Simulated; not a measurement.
# Residual resistivity of an alloy: Mo(100) with 4 layers of random Mo-Re, 2x2

How strongly does chemical disorder scatter in Mo(100) with 4 layers of random Mo-Re, 2x2?

Main program and level: unnamed code; plane-wave DFT, PBE, PAW files; ballistic transport by layer matching (Landauer), zero bias; PAW set soft_1.

### 1. The starting structure

The cell holds 56 atoms: 44 Mo and 12 Re. Cell: a = 6.294 Å, b = 6.294 Å, c = 22.029 Å, α = 90.0°, β = 90.0°, γ = 90.0°. It derives from Mo. Regions: lead, 40 atoms (40 Mo); scattering region, 16 atoms (12 Re and 4 Mo). The structure is stacked along c, and the current runs across the ab planes.

### 2. With 4 alloy layers

In 4 layers a share of 0.75 of the sites is given to Re at random. The layers about the cell's end stay perfect and serve as the lead. Energies from -0.05 to 0.05 eV in steps of 0.05 eV are too few for the program's thermal sum, so it prints no conductance; for a metal the transmission near the Fermi level serves, at a fraction of the cost.

input.yaml reads:

```yaml
crystal:
  lattice:
    - [6.294, 0.0, 0.0]
    - [0.0, 6.294, 0.0]
    - [0.0, 0.0, 22.029]
  atoms:
    - { symbol: Mo, position: [0.0, 0.0, 0.0357142857] }
    - { symbol: Mo, position: [0.0, 0.5, 0.0357142857] }
    - { symbol: Mo, position: [0.5, 0.0, 0.0357142857] }
    - { symbol: Mo, position: [0.5, 0.5, 0.0357142857] }
    - { symbol: Mo, position: [0.25, 0.25, 0.1071428571] }
    - { symbol: Mo, position: [0.25, 0.75, 0.1071428571] }
    - { symbol: Mo, position: [0.75, 0.25, 0.1071428571] }
    - { symbol: Mo, position: [0.75, 0.75, 0.1071428571] }
    - { symbol: Mo, position: [0.0, 0.0, 0.1785714286] }
    - { symbol: Mo, position: [0.0, 0.5, 0.1785714286] }
    - { symbol: Mo, position: [0.5, 0.0, 0.1785714286] }
    - { symbol: Mo, position: [0.5, 0.5, 0.1785714286] }
    - { symbol: Mo, position: [0.25, 0.25, 0.25] }
    - { symbol: Mo, position: [0.25, 0.75, 0.25] }
    - { symbol: Mo, position: [0.75, 0.25, 0.25] }
    - { symbol: Mo, position: [0.75, 0.75, 0.25] }
    - { symbol: Mo, position: [0.0, 0.0, 0.3214285714] }
    - { symbol: Mo, position: [0.0, 0.5, 0.3214285714] }
    - { symbol: Mo, position: [0.5, 0.0, 0.3214285714] }
    - { symbol: Mo, position: [0.5, 0.5, 0.3214285714] }
    - { symbol: Re, position: [0.25, 0.25, 0.3928571429] }
    - { symbol: Mo, position: [0.25, 0.75, 0.3928571429] }
    - { symbol: Re, position: [0.75, 0.25, 0.3928571429] }
    - { symbol: Re, position: [0.75, 0.75, 0.3928571429] }
    - { symbol: Re, position: [0.0, 0.0, 0.4642857143] }
    - { symbol: Mo, position: [0.0, 0.5, 0.4642857143] }
    - { symbol: Re, position: [0.5, 0.0, 0.4642857143] }
    - { symbol: Re, position: [0.5, 0.5, 0.4642857143] }
    - { symbol: Re, position: [0.25, 0.25, 0.5357142857] }
    - { symbol: Re, position: [0.25, 0.75, 0.5357142857] }
    - { symbol: Mo, position: [0.75, 0.25, 0.5357142857] }
    - { symbol: Re, position: [0.75, 0.75, 0.5357142857] }
    - { symbol: Re, position: [0.0, 0.0, 0.6071428571] }
    - { symbol: Re, position: [0.0, 0.5, 0.6071428571] }
    - { symbol: Mo, position: [0.5, 0.0, 0.6071428571] }
    - { symbol: Re, position: [0.5, 0.5, 0.6071428571] }
    - { symbol: Mo, position: [0.25, 0.25, 0.6785714286] }
    - { symbol: Mo, position: [0.25, 0.75, 0.6785714286] }
    - { symbol: Mo, position: [0.75, 0.25, 0.6785714286] }
    - { symbol: Mo, position: [0.75, 0.75, 0.6785714286] }
    - { symbol: Mo, position: [0.0, 0.0, 0.75] }
    - { symbol: Mo, position: [0.0, 0.5, 0.75] }
    - { symbol: Mo, position: [0.5, 0.0, 0.75] }
    - { symbol: Mo, position: [0.5, 0.5, 0.75] }
    - { symbol: Mo, position: [0.25, 0.25, 0.8214285714] }
    - { symbol: Mo, position: [0.25, 0.75, 0.8214285714] }
    - { symbol: Mo, position: [0.75, 0.25, 0.8214285714] }
    - { symbol: Mo, position: [0.75, 0.75, 0.8214285714] }
    - { symbol: Mo, position: [0.0, 0.0, 0.8928571429] }
    - { symbol: Mo, position: [0.0, 0.5, 0.8928571429] }
    - { symbol: Mo, position: [0.5, 0.0, 0.8928571429] }
    - { symbol: Mo, position: [0.5, 0.5, 0.8928571429] }
    - { symbol: Mo, position: [0.25, 0.25, 0.9642857143] }
    - { symbol: Mo, position: [0.25, 0.75, 0.9642857143] }
    - { symbol: Mo, position: [0.75, 0.25, 0.9642857143] }
    - { symbol: Mo, position: [0.75, 0.75, 0.9642857143] }
kpoints:
  mp_grid: { grid: [4, 4, 1] }
hamiltonian:
  xc: pbe
  pseudopotentials: { kind: paw, paw: { folder: soft_1 } }
scf:
  occupations: { method: fermi_dirac, width: 0.1 }
output:
  transmission: { leads: [[0, 4]], kmesh: [8, 8], e_range: [-0.05, 0.05], de: 0.05 }
  write_potential: true
  write_density: true
  volumetric_format: npy
```

The run is started by

```console
$ dft run input.yaml --threads 4 --pin off --max-ram 15360MiB --backend cpu --events-out ev --progress --plain --runs-dir out
```

Numbers of over 12 decimals in the logs are rounded to 6 here.

What it wrote:

```text
Engine: dft, aarch64-unknown-linux-gnu
Pseudopotentials: kind: paw
Pseudopotential: Mo, paw, valence charge 14, recommended cutoff 420 eV (normal), soft_1/Mo.paw
Pseudopotential: Re, paw, valence charge 15, recommended cutoff 420 eV (normal), soft_1/Re.paw
Functional definition: PBE
  parameter kappa = 0.804
  parameter beta = 0.066725
  exchange = pbe_x(kappa = kappa, mu = beta*pi^2/3)
  correlation = pbe_c(beta = beta)
Crystal: 56 atoms, lattice volume = 872.666 Å³
Basis set: ecut = 420 eV, 17109 PW (Γ)
Bands: 478, of which v1, the nominal top of the filled ones, is band 398 counted from 1 (397 counted from 0)
Symmetry: 4 space group operations
Space group: C2/m (ITA 12), of the structure as read, at distance tolerance 9.6e-5 Å
k-points: 7 of 16
Non-local potential: Mo, projectors of the file, l = 0: 3, l = 1: 2, l = 2: 2, l = 3: 1
Non-local potential: Re, projectors of the file, l = 0: 3, l = 1: 2, l = 2: 2, l = 3: 1
PAW form: soft (Blöchl's): semilocal exchange-correlation on the pseudo side does not see the compensation charge
PAW one-centre angular grid: Mo, 590 points (default); XC on 64 Gauss nodes
PAW one-centre angular grid: Re, 590 points (default); XC on 64 Gauss nodes
Initial density: superposition of atomic densities (chi_scale 0.1, normalization cell, long waves of neutral atoms (reshape's long-wave potential 6.47 eV rms, cloud 3.05 Å wide))
Initial wavefunctions: pseudopotential atomic-orbital guess
Functional: x = pbe(κ = 0.804, μ = 0.219515), c = pbe(β = 0.066725)
SCF iter   1: F=—  HF=-348552.688231 eV  |F-HF|=—  |Δ(HF+E_count)|=         —  Δρ=1.37e-1  dr2=1.15e3  ethr=3.10e-3  ⟨swp⟩=4.7  Hψ=10411  notcnv=0
preconditioner: auto → Kerker (q_TF=auto, 2.687 Å⁻¹)  [metal: Δε(μ)=0.006 eV  Ē_g=4.941 eV  σ=0.100 eV  W_gap=0.01  n_scr=294 (ndim 8)  ℏωp=23.4 eV  f_vac=0.000  D(μ)=37.61/eV (n_scr^D=302)]
SCF iter   2: F=—  HF=-348511.208363 eV  |F-HF|=—  |Δ(HF+E_count)|=    4.15e1  Δρ=7.58e-2  dr2=3.68e2  ethr=3.10e-3  ⟨swp⟩=2.4  Hψ=6795  notcnv=0
SCF iter   3: F=—  HF=-348495.623054 eV  |F-HF|=—  |Δ(HF+E_count)|=    1.56e1  Δρ=1.24e-2  dr2=1.82e0  ethr=3.10e-3  ⟨swp⟩=3.0  Hψ=7127  notcnv=0
SCF iter   4: F=—  HF=-348495.495704 eV  |F-HF|=—  |Δ(HF+E_count)|=   1.27e-1  Δρ=3.60e-3  dr2=7.81e-1  ethr=2.29e-4  ⟨swp⟩=2.1  Hψ=5518  notcnv=0
SCF iter   5: F=—  HF=-348495.464772 eV  |F-HF|=—  |Δ(HF+E_count)|=   3.09e-2  Δρ=1.01e-3  dr2=1.23e-1  ethr=9.81e-5  ⟨swp⟩=1.0  Hψ=3346  notcnv=0
SCF iter   6: F=—  HF=-348495.461335 eV  |F-HF|=—  |Δ(HF+E_count)|=   3.44e-3  Δρ=1.58e-4  dr2=4.55e-3  ethr=1.54e-5  ⟨swp⟩=1.0  Hψ=3346  notcnv=0
SCF iter   7: F=—  HF=-348495.461265 eV  |F-HF|=—  |Δ(HF+E_count)|=   7.01e-5  Δρ=2.73e-5  dr2=1.88e-5  ethr=5.72e-7  ⟨swp⟩=1.7  Hψ=3357  notcnv=0
SCF iter   8: F=—  HF=-348495.460376 eV  |F-HF|=—  |Δ(HF+E_count)|=   8.89e-4  Δρ=7.50e-6  dr2=1.70e-6  ethr=2.37e-9  ⟨swp⟩=2.0  Hψ=4742  notcnv=0
SCF iter   9: F=—  HF=-348495.460376 eV  |F-HF|=—  |Δ(HF+E_count)|=   9.05e-8  Δρ=1.49e-6  dr2=1.41e-7  ethr=2.13e-10  ⟨swp⟩=1.9  Hψ=3439  notcnv=0
SCF iter  10: F=-348495.460376 eV  HF=-348495.460376 eV  |F-HF|=1.25e-8  |Δ(HF+E_count)|=   4.71e-9  Δρ=3.84e-7  dr2=1.30e-8  ethr=1.26e-11  ⟨swp⟩=6.9  Hψ=7929  notcnv=0
SCF 1 converged in 10 iterations: F = -348495.460376 eV  dr2 = 1.30e-8
  greatest PAW one-centre occupation: 1.000 electrons in one spin orbital (limit 2), on the Re atom at site 35 (counted from 0), in its partial waves of l = 0
transmission: 98 of 966 steps passed
transmission: 196 of 966 steps passed
[...]
transmission: 966 of 966 steps passed
SCF converged after 10 iterations
Free energy (F): -348495.460376 eV
Harris-Foulkes:  -348495.460376 eV  (|F-HF|=1.25e-8)
Internal energy: -348493.813426 eV  (E = F + TS)
E sigma→0 (E₀):  -348494.636901 eV
Entropy (-TS):   -1.646950 eV (-29.410 meV/atom)
Fermi energy:    21.634227 eV
--- Per-component energies (eV) ---
  E_band       = -3521.772653
  E_kinetic    = 24831.644299
  E_local      = -44254.046870  (includes V_loc(G=0)·N_el)
  E_nonlocal   = 7474.731440
  E_hartree    = 15207.540876
  E_xc         = -12031.012319
  E_vxc        = -13146.244060  (∫ρ·V_xc dr)
  E_paw        = -245771.772577  (= ΣΔE_a)
  E_vpaw       = -8842.946641  (= ΣTr[D̂ρ^β])
  E_aug_tail   = 0.002747  (compensation charges beyond the density's cutoff)
  E_ewald      = -93950.901023
  E_smearing   = -1.646950  (= −TS)
  E_closure    = -0.000000  (closes the sum)
  Σ components = -348495.460376   (vs F -348495.460376, Δ=0.00e0)
--- Band table (eV; the first three rows and the last of 7) ---
  k-point 0: bands = [... 394 lower, 21.4370, 21.4377, 21.6857, 21.6873, 21.7516, 21.7538, 21.9792, 22.0126, ... 76 higher]
  k-point 1: bands = [... 394 lower, 21.5134, 21.5604, 21.5654, 21.5952, 21.5998, 21.6035, 21.6154, 21.6268, ... 76 higher]
  k-point 2: bands = [... 394 lower, 21.5010, 21.5296, 21.5337, 21.5687, 21.7001, 21.7071, 21.8248, 21.8255, ... 76 higher]
  k-point 6: bands = [... 394 lower, 21.6188, 21.6748, 22.1390, 22.2413, 22.2468, 22.3302, 22.3374, 22.3450, ... 76 higher]
--- Transmission ---
  basis      : 349 plane waves across, 46 finite elements along
  points     : 21, standing for a mesh of 8 x 8
  energies   : 3 from -0.050000 to 0.050000 eV about the Fermi level, 0.050000 eV apart; the leads are filled to 0.000000 eV, and channels, transmission and decay are at 0.000000 eV
  crystal 0  : Mo4, at the sites [0, 4], period 1.5735 Å, over 15.73 Å; its Hamiltonian steps by up to 8.7 meV
    offset         : up to 0.0000 Å between an atom of the period and one for which it stands
    channels       : 6.593750e0 a spin
    conductance    : none, the energies end too early or step too widely for 300 K: set another output.transmission.e_range or a lower de, or, where they end at an eighth of basis.ecutwfc, a higher one
    slowest decay  : 0.0468 /Å at (0.5000, 0.3750)
  junction   : crystal 0 to crystal 0, 0.70 to 21.15 Å
    transmission   : 4.787937e0 a spin
    conductance    : none, the energies end too early or step too widely for 300 K: set another output.transmission.e_range or a lower de, or, where they end at an eighth of basis.ecutwfc, a higher one
```

Run time: 5 min. Hardware: 4 threads of Arm Neoverse V2, shared host; peak memory 7.8 GiB.

Numbers from this step:

| Item | Value |
| --- | --- |
| free energy | -348495.4604 eV |
| energy at zero smearing | -348494.6369 eV |
| Fermi energy | 21.63 eV |
| cell area | 39.61 Å² |
| transmission per spin nearest the Fermi level | 4.788 |
| open channels per spin nearest the Fermi level | 6.594 |
| step of the lead's potential | 8.7 meV |

Per spin. Table of transmission, zone mean by energy, zero at the Fermi level:

```tsv
energy (eV)	transmission, zone mean
-0.0500	4.78
0.0000	4.79
0.0500	4.99
```

Per spin. Table of open channels, zone mean, lead by energy, zero at the Fermi level:

```tsv
energy (eV)	open channels, zone mean, lead
-0.0500	6.59
0.0000	6.59
0.0500	6.84
```

Transmission over k1 and k2. At 0.0000 eV from the Fermi level.

Values, 8 rows by 8 columns:
```
 0.0  0.9  1.9  4.3  4.8  4.4  1.9  0.9
 2.1  1.9  3.9  6.7  8.8  6.6  4.0  1.9
 3.2  4.3  6.7 10.4 11.4 10.4  6.6  4.4
 3.9  4.8  8.8 11.4 12.6 11.4  8.8  4.8
 3.2  4.4  6.6 10.4 11.4 10.4  6.7  4.3
 2.1  1.9  4.0  6.6  8.8  6.7  3.9  1.9
 0.0  0.9  1.9  4.4  4.8  4.3  1.9  0.9
 0.0  0.0  2.1  3.2  3.9  3.2  2.1  0.0
```
Columns: k1 (b1) from -0.5 to 0.375; rows upwards: k2 (b2) from -0.5 to 0.375.

Open channels over k1 and k2. At 0.0000 eV from the Fermi level.

Values, 8 rows by 8 columns:
```
 0.0  1.0  2.0  5.0  7.0  5.0  2.0  1.0
 4.0  2.0  5.0 11.0 15.0 11.0  5.0  2.0
 4.0  5.0 11.0 14.0 14.0 14.0 11.0  5.0
 4.0  7.0 15.0 14.0 14.0 14.0 15.0  7.0
 4.0  5.0 11.0 14.0 14.0 14.0 11.0  5.0
 4.0  2.0  5.0 11.0 15.0 11.0  5.0  2.0
 0.0  1.0  2.0  5.0  7.0  5.0  2.0  1.0
 0.0  0.0  4.0  4.0  4.0  4.0  4.0  0.0
```
Columns: k1 (b1) from -0.5 to 0.375; rows upwards: k2 (b2) from -0.5 to 0.375.

Over the solved energies the transmission per spin lies between 4.78 and 4.99, out of 6.68 channels of the lead on average (up to 6.84).

### 3. With 8 alloy layers

In 8 layers a share of 0.75 of the sites is given to Re at random. A fresh draw is used; the growth of the resistance with length is what counts.

System of this step: Mo(100) with 8 layers of random Mo-Re, 2x2. The cell holds 72 atoms: 48 Mo and 24 Re. Its edges and angles: a = 6.294 Å, b = 6.294 Å, c = 28.323 Å, α = 90.0°, β = 90.0°, γ = 90.0°. It derives from Mo. Regions: lead, 40 atoms (40 Mo); scattering region, 32 atoms (8 Mo and 24 Re). The structure is stacked along c, and the current runs across the ab planes.

input.yaml reads:

```yaml
crystal:
  lattice:
    - [6.294, 0.0, 0.0]
    - [0.0, 6.294, 0.0]
    - [0.0, 0.0, 28.323]
  atoms:
    - { symbol: Mo, position: [0.0, 0.0, 0.0277777778] }
    - { symbol: Mo, position: [0.0, 0.5, 0.0277777778] }
    - { symbol: Mo, position: [0.5, 0.0, 0.0277777778] }
    - { symbol: Mo, position: [0.5, 0.5, 0.0277777778] }
    - { symbol: Mo, position: [0.25, 0.25, 0.0833333333] }
    - { symbol: Mo, position: [0.25, 0.75, 0.0833333333] }
    - { symbol: Mo, position: [0.75, 0.25, 0.0833333333] }
    - { symbol: Mo, position: [0.75, 0.75, 0.0833333333] }
    - { symbol: Mo, position: [0.0, 0.0, 0.1388888889] }
    - { symbol: Mo, position: [0.0, 0.5, 0.1388888889] }
    - { symbol: Mo, position: [0.5, 0.0, 0.1388888889] }
    - { symbol: Mo, position: [0.5, 0.5, 0.1388888889] }
    - { symbol: Mo, position: [0.25, 0.25, 0.1944444444] }
    - { symbol: Mo, position: [0.25, 0.75, 0.1944444444] }
    - { symbol: Mo, position: [0.75, 0.25, 0.1944444444] }
    - { symbol: Mo, position: [0.75, 0.75, 0.1944444444] }
    - { symbol: Mo, position: [0.0, 0.0, 0.25] }
    - { symbol: Mo, position: [0.0, 0.5, 0.25] }
    - { symbol: Mo, position: [0.5, 0.0, 0.25] }
    - { symbol: Mo, position: [0.5, 0.5, 0.25] }
    - { symbol: Mo, position: [0.25, 0.25, 0.3055555556] }
    - { symbol: Re, position: [0.25, 0.75, 0.3055555556] }
    - { symbol: Re, position: [0.75, 0.25, 0.3055555556] }
    - { symbol: Re, position: [0.75, 0.75, 0.3055555556] }
    - { symbol: Re, position: [0.0, 0.0, 0.3611111111] }
    - { symbol: Re, position: [0.0, 0.5, 0.3611111111] }
    - { symbol: Re, position: [0.5, 0.0, 0.3611111111] }
    - { symbol: Mo, position: [0.5, 0.5, 0.3611111111] }
    - { symbol: Re, position: [0.25, 0.25, 0.4166666667] }
    - { symbol: Re, position: [0.25, 0.75, 0.4166666667] }
    - { symbol: Re, position: [0.75, 0.25, 0.4166666667] }
    - { symbol: Mo, position: [0.75, 0.75, 0.4166666667] }
    - { symbol: Re, position: [0.0, 0.0, 0.4722222222] }
    - { symbol: Re, position: [0.0, 0.5, 0.4722222222] }
    - { symbol: Mo, position: [0.5, 0.0, 0.4722222222] }
    - { symbol: Re, position: [0.5, 0.5, 0.4722222222] }
    - { symbol: Re, position: [0.25, 0.25, 0.5277777778] }
    - { symbol: Re, position: [0.25, 0.75, 0.5277777778] }
    - { symbol: Re, position: [0.75, 0.25, 0.5277777778] }
    - { symbol: Re, position: [0.75, 0.75, 0.5277777778] }
    - { symbol: Mo, position: [0.0, 0.0, 0.5833333333] }
    - { symbol: Re, position: [0.0, 0.5, 0.5833333333] }
    - { symbol: Mo, position: [0.5, 0.0, 0.5833333333] }
    - { symbol: Re, position: [0.5, 0.5, 0.5833333333] }
    - { symbol: Re, position: [0.25, 0.25, 0.6388888889] }
    - { symbol: Re, position: [0.25, 0.75, 0.6388888889] }
    - { symbol: Re, position: [0.75, 0.25, 0.6388888889] }
    - { symbol: Re, position: [0.75, 0.75, 0.6388888889] }
    - { symbol: Re, position: [0.0, 0.0, 0.6944444444] }
    - { symbol: Re, position: [0.0, 0.5, 0.6944444444] }
    - { symbol: Mo, position: [0.5, 0.0, 0.6944444444] }
    - { symbol: Mo, position: [0.5, 0.5, 0.6944444444] }
    - { symbol: Mo, position: [0.25, 0.25, 0.75] }
    - { symbol: Mo, position: [0.25, 0.75, 0.75] }
    - { symbol: Mo, position: [0.75, 0.25, 0.75] }
    - { symbol: Mo, position: [0.75, 0.75, 0.75] }
    - { symbol: Mo, position: [0.0, 0.0, 0.8055555556] }
    - { symbol: Mo, position: [0.0, 0.5, 0.8055555556] }
    - { symbol: Mo, position: [0.5, 0.0, 0.8055555556] }
    - { symbol: Mo, position: [0.5, 0.5, 0.8055555556] }
    - { symbol: Mo, position: [0.25, 0.25, 0.8611111111] }
    - { symbol: Mo, position: [0.25, 0.75, 0.8611111111] }
    - { symbol: Mo, position: [0.75, 0.25, 0.8611111111] }
    - { symbol: Mo, position: [0.75, 0.75, 0.8611111111] }
    - { symbol: Mo, position: [0.0, 0.0, 0.9166666667] }
    - { symbol: Mo, position: [0.0, 0.5, 0.9166666667] }
    - { symbol: Mo, position: [0.5, 0.0, 0.9166666667] }
    - { symbol: Mo, position: [0.5, 0.5, 0.9166666667] }
    - { symbol: Mo, position: [0.25, 0.25, 0.9722222222] }
    - { symbol: Mo, position: [0.25, 0.75, 0.9722222222] }
    - { symbol: Mo, position: [0.75, 0.25, 0.9722222222] }
    - { symbol: Mo, position: [0.75, 0.75, 0.9722222222] }
kpoints:
  mp_grid: { grid: [4, 4, 1] }
hamiltonian:
  xc: pbe
  pseudopotentials: { kind: paw, paw: { folder: soft_1 } }
scf:
  occupations: { method: fermi_dirac, width: 0.1 }
output:
  transmission: { leads: [[0, 4]], kmesh: [8, 8], e_range: [-0.05, 0.05], de: 0.05 }
  write_potential: true
  write_density: true
  volumetric_format: npy
```

What it wrote:

```text
[...]
Crystal: 72 atoms, lattice volume = 1122.000 Å³
Basis set: ecut = 420 eV, 21955 PW (Γ)
Bands: 620, of which v1, the nominal top of the filled ones, is band 516 counted from 1 (515 counted from 0)
Symmetry: 1 space group operations
[...]
k-points: 10 of 16 (time reversal used)
[...]
SCF iter   1: F=—  HF=-498815.244698 eV  |F-HF|=—  |Δ(HF+E_count)|=         —  Δρ=1.30e-1  dr2=1.30e3  ethr=3.10e-3  ⟨swp⟩=4.8  Hψ=18942  notcnv=0
[...]
SCF iter  10: F=-498748.484853 eV  HF=-498748.484853 eV  |F-HF|=1.77e-8  |Δ(HF+E_count)|=   8.21e-9  Δρ=3.19e-7  dr2=1.81e-8  ethr=9.69e-12  ⟨swp⟩=6.7  Hψ=13974  notcnv=0
SCF 1 converged in 10 iterations: F = -498748.484853 eV  dr2 = 1.81e-8
[...]
transmission: 192 of 1904 steps passed
transmission: 381 of 1904 steps passed
[...]
transmission: 1904 of 1904 steps passed
SCF converged after 10 iterations
Free energy (F): -498748.484853 eV
[...]
Internal energy: -498746.510920 eV  (E = F + TS)
E sigma→0 (E₀):  -498747.497887 eV
Entropy (-TS):   -1.973933 eV (-27.416 meV/atom)
Fermi energy:    21.924906 eV
[...]
--- Band table (eV; the first three rows and the last of 10) ---
  k-point 0: bands = [... 512 lower, 22.0131, 22.0373, 22.0525, 22.0598, 22.0698, 22.0840, 22.1075, 22.1103, ... 100 higher]
  k-point 1: bands = [... 512 lower, 21.7103, 21.7219, 21.7237, 21.7314, 21.8423, 21.8664, 21.8719, 21.8898, ... 100 higher]
  k-point 2: bands = [... 512 lower, 21.8255, 21.8612, 21.8679, 21.8871, 21.9146, 21.9596, 21.9781, 21.9914, ... 100 higher]
  k-point 9: bands = [... 512 lower, 22.4053, 22.4096, 22.4227, 22.4393, 22.4570, 22.4818, 22.4832, 22.4995, ... 100 higher]
--- Transmission ---
  basis      : 349 plane waves across, 56 finite elements along
  points     : 34, standing for a mesh of 8 x 8
[...]
channels       : 6.781250e0 a spin
[...]
slowest decay  : 0.0506 /Å at (0.5000, 0.3750)
  junction   : crystal 0 to crystal 0, 0.70 to 27.45 Å
    transmission   : 4.268236e0 a spin
[...]
```

Elapsed: 14 min, on 4 threads; peak memory 8 GiB.

Numbers from this step:

```yaml
free_energy: -498748.4849 eV
energy_at_zero_smearing: -498747.4979 eV
fermi_energy: 21.92 eV
transmission_per_spin_nearest_the_fermi_level: 4.268
open_channels_per_spin_nearest_the_fermi_level: 6.781
step_of_the_lead_s_potential: 6.1 meV
```

Per spin. Table of transmission, zone mean by energy, zero at the Fermi level:

```tsv
energy (eV)	transmission, zone mean
-0.0500	4.26
0.0000	4.27
0.0500	4.29
```

Over the solved energies the transmission per spin lies between 4.26 and 4.29, out of 6.74 channels of the lead on average (up to 6.84).

(Continued in part 2 of 2.)

[Logs are printed without paths, hosts, clocks, repeated set-up lines and the standing remarks that a program may print on its own settings, such as how far it seeks lower states.]

[Hosts, paths, dates, database ids (printed as entryN), source tags and the programs' standing remarks are cut or masked in the printed files.]
